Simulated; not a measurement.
**Magnetic state of Ta/1 ML Cr on Ta(110), 2 substrate layers from several starts**

Aim: find out whether Ta/1 ML Cr on Ta(110), 2 substrate layers carries moments, and which collinear order costs least.

Method: PBE; plane-wave spin-polarised DFT, collinear, PAW, relaxation of atoms; PAW set soft_1.

## (1) Set-up

The cell holds 4 atoms: 3 Ta and 1 Cr. Its edges and angles: a = 2.860 Å, b = 2.860 Å, c = 20.633 Å, α = 90.0°, β = 90.0°, γ = 109.5°. pseudomorphic film on the measured substrate lattice, hard-sphere layer spacings, unrelaxed, 14 A of vacuum. Vacuum lies along c.

As a file:

```cif
data_structure
_symmetry_space_group_name_H-M 'P 1'
_symmetry_Int_Tables_number 1
_cell_length_a 2.8601
_cell_length_b 2.8601
_cell_length_c 20.6330
_cell_angle_alpha 90.000
_cell_angle_beta 90.000
_cell_angle_gamma 109.471
_cell_volume 159.13
loop_
_atom_site_label
_atom_site_type_symbol
_atom_site_fract_x
_atom_site_fract_y
_atom_site_fract_z
_atom_site_occupancy
Ta1 Ta 0.00000 0.00000 0.33926 1
Ta2 Ta 0.50000 0.50000 0.45244 1
Cr3 Cr 0.00000 0.00000 0.55659 1
Ta4 Ta 0.50000 0.50000 0.66074 1
```

## (2) A first, coarse relaxation

The atoms that the input leaves free are moved downhill until their forces fall under the threshold; the cell stays fixed.

File input.yaml:

```yaml
crystal:
  lattice:
    - [1.65128, -2.335263, 0.0]
    - [1.65128, 2.335263, 0.0]
    - [0.0, 0.0, 20.633005]
  atoms:
    - { symbol: Ta, position: [0.0, 0.0, 0.339262] }
    - { symbol: Ta, position: [0.5, 0.5, 0.452443] }
    - { symbol: Cr, position: [0.0, 0.0, 0.55659], spin: 2.5 }
    - { symbol: Ta, position: [0.5, 0.5, 0.660738] }
magnetization:
  spin_polarized: true
kpoints:
  mp_grid: { grid: [8, 8, 1] }
hamiltonian:
  xc: pbe
  pseudopotentials: { kind: paw, paw: { folder: soft_1 } }
scf:
  occupations: { method: fermi_dirac, width: 0.1 }
  lower_state_search: "off"
relax:
  adjacent_minimum: "off"
  f_tol: 0.05
  max_steps: 40
```

Command:

```
$ dft run input.yaml --threads 4 --pin off --max-ram 8192MiB --backend cpu --events-out ev --progress --plain --runs-dir out
```

Numbers of over 12 decimals in the logs are rounded to 6 here.

What it wrote:

```text
Engine: dft, aarch64-unknown-linux-gnu
Pseudopotentials: kind: paw
Pseudopotential: Ta, paw, valence charge 13, recommended cutoff 420 eV (normal), soft_1/Ta.paw
Pseudopotential: Cr, paw, valence charge 14, recommended cutoff 420 eV (normal), soft_1/Cr.paw
Functional definition: PBE
  parameter kappa = 0.804
  parameter beta = 0.066725
  exchange = pbe_x(kappa = kappa, mu = beta*pi^2/3)
  correlation = pbe_c(beta = beta)
Crystal: 4 atoms, lattice volume = 159.129 Å³
Basis set: ecut = 420 eV, 3115 PW (Γ), exchange–correlation on 40×40×288 points (8 copies of the dense FFT grid, shifted against one another)
Bands: 34, of which v1, the nominal top of the filled ones, is band 27 counted from 1 (26 counted from 0)
Symmetry: 4 space group operations
Space group: Cmm2 (ITA 35), of the structure as read, at distance tolerance 5.4e-5 Å
Magnetic group: BNS 35.165 (UNI 263), of the structure as read, at distance tolerance 5.4e-5 Å
k-points: 21 of 64
Non-local potential: Ta, projectors of the file, l = 0: 3, l = 1: 2, l = 2: 2, l = 3: 1
Non-local potential: Cr, projectors of the file, l = 0: 3, l = 1: 2, l = 2: 3, l = 3: 1
PAW form: soft (Blöchl's): semilocal exchange-correlation on the pseudo side does not see the compensation charge
PAW one-centre angular grid: Ta, 590 points (default); XC on 64 Gauss nodes
PAW one-centre angular grid: Cr, 590 points (default); XC on 64 Gauss nodes
Initial density: superposition of atomic densities (neutral atoms: chi_scale 0, normalization atom)
Starting moments: Σ|m| = 2.5 μB on 1 of 4 sites
Initial wavefunctions: pseudopotential atomic-orbital guess
Functional: x = pbe(κ = 0.804, μ = 0.219515), c = pbe(β = 0.066725)
SCF iter   1: F=—  HF=-33179.534174 eV  |F-HF|=—  |Δ(HF+E_count)|=         —  Δρ=1.12e-1 (↑1.12e-1 ↓2.86e-2)  dr2=6.05e1  dr2_m=3.23e0  M=0.985 μB ∫|m|=1.201 μB  β_m=0.30  ethr=3.10e-3  ⟨swp⟩=7.6  Hψ=6633  notcnv=0
preconditioner: auto → LDOS  [metal: Δε(μ)=0.053 eV  Ē_g=4.507 eV  σ=0.100 eV  W_gap=0.13  n_scr=14 (ndim 8)  ℏωp=13.5 eV  f_vac=0.471  D(μ)=4.66/eV (n_scr^D=14)]
spin=Collinear: LDOS preconditioning applied to the charge; magnetization (m = ρ↑ − ρ↓) channel mixes plain (no charge-response kernel on spin).
SCF iter   2: F=—  HF=-33175.388603 eV  |F-HF|=—  |Δ(HF+E_count)|=    4.15e0  Δρ=5.37e-2 (↑5.37e-2 ↓1.58e-2)  dr2=1.53e1  dr2_m=1.01e0  M=0.982 μB ∫|m|=1.407 μB  β_m=0.30  ethr=3.10e-3  ⟨swp⟩=3.2  Hψ=3420  notcnv=0  defer=2
SCF iter   3: F=—  HF=-33174.603787 eV  |F-HF|=—  |Δ(HF+E_count)|=   7.85e-1  Δρ=2.89e-2 (↑1.32e-2 ↓2.89e-2)  dr2=3.76e0  dr2_m=1.44e-1  M=1.047 μB ∫|m|=1.752 μB  β_m=0.30  ethr=3.10e-3  ⟨swp⟩=3.9  Hψ=3710  notcnv=0
SCF iter   4: F=—  HF=-33174.726723 eV  |F-HF|=—  |Δ(HF+E_count)|=   1.23e-1  Δρ=3.41e-2 (↑3.41e-2 ↓7.30e-3)  dr2=4.22e0  dr2_m=4.46e-1  M=0.786 μB ∫|m|=1.352 μB  β_m=0.30  ethr=3.10e-3  ⟨swp⟩=2.5  Hψ=2987  notcnv=0
SCF iter   5: F=—  HF=-33174.566317 eV  |F-HF|=—  |Δ(HF+E_count)|=   1.60e-1  Δρ=1.60e-2 (↑1.60e-2 ↓8.96e-3)  dr2=2.92e-1  dr2_m=2.16e-1  M=0.715 μB ∫|m|=1.352 μB  β_m=0.30  ethr=3.10e-3  ⟨swp⟩=2.4  Hψ=2036  notcnv=0
SCF iter   6: F=—  HF=-33174.610894 eV  |F-HF|=—  |Δ(HF+E_count)|=   4.46e-2  Δρ=1.63e-2 (↑1.63e-2 ↓6.16e-3)  dr2=3.38e-1  dr2_m=1.78e-1  M=0.626 μB ∫|m|=1.246 μB  β_m=0.30  ethr=5.50e-4  ⟨swp⟩=2.0  Hψ=2090  notcnv=0
SCF iter   7: F=—  HF=-33174.615462 eV  |F-HF|=—  |Δ(HF+E_count)|=   4.57e-3  Δρ=1.07e-2 (↑6.39e-3 ↓1.07e-2)  dr2=7.50e-2  dr2_m=1.06e-1  M=0.567 μB ∫|m|=1.209 μB  β_m=0.30  ethr=5.50e-4  ⟨swp⟩=2.3  Hψ=2079  notcnv=0
SCF iter   8: F=—  HF=-33174.626857 eV  |F-HF|=—  |Δ(HF+E_count)|=   1.14e-2  Δρ=8.49e-3 (↑7.36e-3 ↓8.49e-3)  dr2=9.84e-3  dr2_m=9.14e-2  M=0.502 μB ∫|m|=1.123 μB  β_m=0.30  ethr=1.41e-4  ⟨swp⟩=1.9  Hψ=1603  notcnv=0
[...]
iter 17 did not close the SCF: its close was put off for a magnetic moment that had not settled (scf_convergence_deferred on its scf_iter line)
SCF iter  17: F=-33174.699806 eV  HF=-33174.699806 eV  |F-HF|=4.17e-7  |Δ(HF+E_count)|=   1.85e-5  Δρ=5.77e-5 (↑5.77e-5 ↓4.91e-5)  dr2=4.70e-6  dr2_m=2.57e-6  M=-0.004 μB ∫|m|=0.009 μB  β_m=0.96  ethr=1.06e-7  ⟨swp⟩=3.8  Hψ=3949  notcnv=0
iter 18 did not close the SCF: its close was put off for a magnetic moment that had not settled (scf_convergence_deferred on its scf_iter line)
SCF iter  18: F=-33174.699814 eV  HF=-33174.699815 eV  |F-HF|=5.99e-7  |Δ(HF+E_count)|=   8.94e-6  Δρ=2.51e-5 (↑1.73e-5 ↓2.51e-5)  dr2=1.49e-6  dr2_m=4.91e-7  M=-0.002 μB ∫|m|=0.004 μB  β_m=0.96  ethr=8.86e-9  ⟨swp⟩=1.5  Hψ=4390  notcnv=0
iter 19 did not close the SCF: its close was put off for a magnetic moment that had not settled (scf_convergence_deferred on its scf_iter line)
SCF iter  19: F=-33174.699814 eV  HF=-33174.699816 eV  |F-HF|=1.54e-6  |Δ(HF+E_count)|=   1.11e-6  Δρ=2.31e-5 (↑2.31e-5 ↓1.18e-5)  dr2=1.84e-6  dr2_m=2.08e-7  M=-0.001 μB ∫|m|=0.002 μB  β_m=0.98  ethr=2.81e-9  ⟨swp⟩=1.3  Hψ=4279  notcnv=0
SCF iter  20: F=-33174.699816 eV  HF=-33174.699817 eV  |F-HF|=1.92e-7  |Δ(HF+E_count)|=   5.72e-7  Δρ=5.06e-6 (↑4.17e-6 ↓5.06e-6)  dr2=2.24e-7  dr2_m=1.28e-8  M=-0.000 μB ∫|m|=0.001 μB  ethr=2.81e-9  ⟨swp⟩=1.2  Hψ=4070  notcnv=0
WARN: the starting moments were not kept: the SCF closed with an absolute magnetisation of 5.4e-4 μB, where they sum to 2.5 μB in size (1 site). That is at most 0.1 of that sum. Measured as dr2_m measures the in/out step, that magnetisation stands 4.1e-8 eV from none, at or under the dr2_threshold of 6.3e-5 eV: it is no larger than a step whose dr2_m would equal this threshold. The system may hold no moment; this SCF [...]
SCF 1 converged in 20 iterations: F = -33174.699816 eV  dr2 = 2.24e-7
[...]
relax step   1: F+E_penalty+E_count = -33174.69981636 eV  Δ(F+E_penalty+E_count) = +0.000e0 eV  max|allowed force component| = 1.260e0 eV/Å  Δτ_max = 0.0000 Å  (20 SCF iters, dr2 threshold 6.25e-5 eV, accepted)
[...]
relax step   2: F+E_penalty+E_count = -33174.92288356 eV  Δ(F+E_penalty+E_count) = -2.231e-1 eV  max|allowed force component| = 3.565e-1 eV/Å  Δτ_max = 0.1949 Å  (7 SCF iters, dr2 threshold 9.92e-5 eV, accepted)
[...]
relax step   4: F+E_penalty+E_count = -33174.94849658 eV  Δ(F+E_penalty+E_count) = -2.561e-2 eV  max|allowed force component| = 4.298e-2 eV/Å  Δτ_max = 0.0704 Å  (13 SCF iters, accepted)
SCF converged after 13 iterations
Magnetization: -0.0000 μB (26.5000 up, 26.5000 down)
Absolute magnetization: 0.0000 μB (∫|ρ↑−ρ↓|, with the PAW one-centre terms)
Spin contamination: 0.0000 ħ² per cell (⟨S²⟩ above its minimum at these occupations)
Per-site moments (μB) at R_I (Å): [(7.52083552233196e-8, 1.154924), (6.092876021663863e-7, 1.086611), (-4.138644741124108e-6, 1.033509), (1.1336397668252567e-6, 1.033509)]
Free energy (F): -33174.948497 eV
Harris-Foulkes:  -33174.948497 eV  (|F-HF|=1.09e-10)
Internal energy: -33174.804786 eV  (E = F + TS)
E sigma→0 (E₀):  -33174.876641 eV
Entropy (-TS):   -0.143711 eV (-35.928 meV/atom)
Fermi energy:    5.172317 eV
--- Per-component energies (eV) ---
  E_band       = -1183.907785
  E_kinetic    = 1479.307465
  E_local      = -44989.495526  (includes V_loc(G=0)·N_el)
  E_nonlocal   = 9.607503
  E_hartree    = 21869.954777
  E_xc         = -1076.373829
  E_vxc        = -844.005454  (∫ρ·V_xc dr)
  E_paw        = -26132.561320  (= ΣΔE_a)
  E_vpaw       = -579.232776  (= ΣTr[D̂ρ^β])
  E_aug_tail   = 0.001102  (compensation charges beyond the density's cutoff)
  E_ewald      = 15664.755043
  E_smearing   = -0.143711  (= −TS)
  E_closure    = -0.000000  (closes the sum)
  Σ components = -33174.948497   (vs F -33174.948497, Δ=0.00e0)
--- Forces (eV/Å), atoms counted from 1 ---
  atom   1  Ta    -0.00000000     0.00000000     0.01466981
  atom   2  Ta    -0.00000000     0.00000000     0.04298249
  atom   3  Cr     0.00000000    -0.00000000    -0.01746608
  atom   4  Ta     0.00000000    -0.00000000    -0.04019475
  max |Σ_I F_I| component: 8.52e-6 eV/Å
--- Relaxed structure (4 steps of the walk, 3 accepted, 0 SCFs on fresh bases) ---
  F+E_penalty+E_count = -33174.94849658 eV   max|allowed force component| = 4.298e-2 eV/Å
  atoms:
    - { symbol: Ta, position: [-2.858315607990518e-18, -2.8583156079905156e-18, 0.347504] }
    - { symbol: Ta, position: [0.500000, 0.500000, 0.457087] }
    - { symbol: Cr, position: [0, 0, 0.556558] }
    - { symbol: Ta, position: [0.500000, 0.500000, 0.647884] }
```

It took 25 s on 4 threads of Arm Neoverse V2, shared host; peak memory 0.53 GiB.

Step by step:

```csv
step,energy less that of the first step (eV),largest force component (eV/Å)
1,0.0000,1.2600
2,-0.2231,0.3565
3,-0.2224,0.6426
4,-0.2487,0.0430
```

Relaxation step 3 was tried and not accepted.

Forces are held to the 4 operations that the run works with; a distortion that breaks them can't arise in this run.

The atoms that moved most (Å):

```csv
atom,dx,dy,dz,length
Ta4,0.000,0.000,-0.265,0.265
Ta1,0.000,0.000,0.170,0.170
Ta2,0.000,0.000,0.096,0.096
```

The relaxed structure:

```xyz
4
Lattice="1.6513 -2.3353 0.0000 1.6513 2.3353 0.0000 0.0000 0.0000 20.6330" Properties=species:S:1:pos:R:3
Ta    0.0000    0.0000    7.1700
Ta    1.6513    0.0000    9.4311
Cr    0.0000    0.0000   11.4835
Ta    1.6513    0.0000   13.3678
```

The relaxation ends 62 meV an atom lower, with a largest force component of 0.043 eV/Å.

## (3) Relaxing the structure

Starting from the last geometry, the atoms are relaxed further.

input.yaml, the sections that differ from step 2:

```yaml
crystal:
  lattice:
    - [1.65128, -2.335263, 0.0]
    - [1.65128, 2.335263, 0.0]
    - [0.0, 0.0, 20.633005]
  atoms:
    - { symbol: Ta, position: [0.0, 0.0, 0.34750373] }
    - { symbol: Ta, position: [0.5, 0.5, 0.45708681] }
    - { symbol: Cr, position: [0.0, 0.0, 0.55655832], spin: 2.5 }
    - { symbol: Ta, position: [0.5, 0.5, 0.64788415] }
kpoints:
  mp_grid: { grid: [12, 12, 1] }
relax:
  adjacent_minimum: "off"
  f_tol: 0.01
  max_steps: 60
# magnetization, hamiltonian, scf: as in step 2
```

What it wrote:

```text
[...]
Crystal: 4 atoms, lattice volume = 159.129 Å³
Basis set: ecut = 420 eV, 3115 PW (Γ), exchange–correlation on 40×40×288 points (8 copies of the dense FFT grid, shifted against one another)
Bands: 34, of which v1, the nominal top of the filled ones, is band 27 counted from 1 (26 counted from 0)
Symmetry: 4 space group operations
[...]
k-points: 43 of 144
[...]
Starting moments: Σ|m| = 2.5 μB on 1 of 4 sites
[...]
SCF iter   1: F=—  HF=-33179.157318 eV  |F-HF|=—  |Δ(HF+E_count)|=         —  Δρ=1.05e-1 (↑1.05e-1 ↓2.51e-2)  dr2=4.00e1  dr2_m=3.46e0  M=0.697 μB ∫|m|=1.066 μB  β_m=0.30  ethr=3.10e-3  ⟨swp⟩=8.0  Hψ=14097  notcnv=0
[...]
SCF iter  21: F=-33174.954700 eV  HF=-33174.954700 eV  |F-HF|=4.51e-10  |Δ(HF+E_count)|=   7.03e-9  Δρ=5.57e-7 (↑5.46e-7 ↓5.57e-7)  dr2=5.47e-10  dr2_m=3.91e-10  M=-0.000 μB ∫|m|=0.000 μB  ethr=1.03e-11  ⟨swp⟩=1.0  Hψ=8617  notcnv=0
[...]
SCF 1 converged in 21 iterations: F = -33174.954700 eV  dr2 = 5.47e-10
[...]
relax step   1: F+E_penalty+E_count = -33174.95469962 eV  Δ(F+E_penalty+E_count) = +0.000e0 eV  max|allowed force component| = 4.670e-2 eV/Å  Δτ_max = 0.0000 Å  (21 SCF iters, dr2 threshold 2.50e-6 eV, accepted)
[...]
relax step   2: F+E_penalty+E_count = -33174.95429502 eV  Δ(F+E_penalty+E_count) = +4.046e-4 eV  max|allowed force component| = 1.045e-1 eV/Å  Δτ_max = 0.0232 Å  (9 SCF iters, dr2 threshold 1.36e-7 eV, rejected (line search))
[...]
relax step   3: F+E_penalty+E_count = -33174.95513254 eV  Δ(F+E_penalty+E_count) = -4.329e-4 eV  max|allowed force component| = 5.751e-3 eV/Å  Δτ_max = 0.0099 Å  (9 SCF iters, accepted)
SCF converged after 9 iterations
Magnetization: -0.0000 μB (26.5000 up, 26.5000 down)
Absolute magnetization: 0.0000 μB (∫|ρ↑−ρ↓|, with the PAW one-centre terms)
[...]
Per-site moments (μB) at R_I (Å): [(4.0975359707289925e-7, 1.152649), (1.321290673381133e-6, 1.084077), (-8.458802730843762e-6, 1.032443), (1.681759211239434e-6, 1.032443)]
Free energy (F): -33174.955133 eV
[...]
Internal energy: -33174.811141 eV  (E = F + TS)
E sigma→0 (E₀):  -33174.883137 eV
Entropy (-TS):   -0.143992 eV (-35.998 meV/atom)
Fermi energy:    5.156323 eV
[...]
--- Forces (eV/Å), atoms counted from 1 ---
  atom   1  Ta     0.00000000     0.00000000    -0.00246861
  atom   2  Ta    -0.00000000    -0.00000000     0.00412557
  atom   3  Cr    -0.00000000     0.00000000     0.00408518
  atom   4  Ta     0.00000000     0.00000000    -0.00575402
  max |Σ_I F_I| component: 1.19e-5 eV/Å
--- Relaxed structure (3 steps of the walk, 2 accepted, 0 SCFs on fresh bases) ---
  F+E_penalty+E_count = -33174.95513254 eV   max|allowed force component| = 5.751e-3 eV/Å
  atoms:
[...]
- { symbol: Ta, position: [0.500000, 0.500000, 0.457237] }
    - { symbol: Cr, position: [0, 0, 0.556326] }
    - { symbol: Ta, position: [0.500000, 0.500000, 0.647485] }
```

It took 37 s on 4 threads; peak memory 0.66 GiB.

Relaxation path:

```csv
step,energy less that of the first step (eV),largest force component (eV/Å)
1,0.0000,0.0467
2,0.0004,0.1045
3,-0.0004,0.0058
```

Relaxation step 2 was tried and not accepted.

The run keeps the 4 symmetry operations that it works with, so distortions that break them were not tested.

Final coordinates:

```xyz
4
Lattice="1.6513 -2.3353 0.0000 1.6513 2.3353 0.0000 0.0000 0.0000 20.6330" Properties=species:S:1:pos:R:3
Ta    0.0000    0.0000    7.1800
Ta    1.6513    0.0000    9.4342
Cr    0.0000    0.0000   11.4787
Ta    1.6513    0.0000   13.3596
```

First to last step the energy falls by 0.000 eV; the largest move, 0.010 Å, is that of Ta1.

[end of part 1 of 2]

[Logs and program files are shortened in this print: banners, set-up blocks, solver, clock and traceback lines can be left out without a mark of their own.]

[Logs are printed without paths, hosts, clocks, repeated set-up lines and the standing remarks that a program may print on its own settings, such as how far it seeks lower states.]

[Hosts, paths, dates, database ids (printed as entryN), source tags and the programs' standing remarks are cut or masked in the printed files.]

[Where a cell is said to come from a database of computed structures, the database is the Materials Project.]
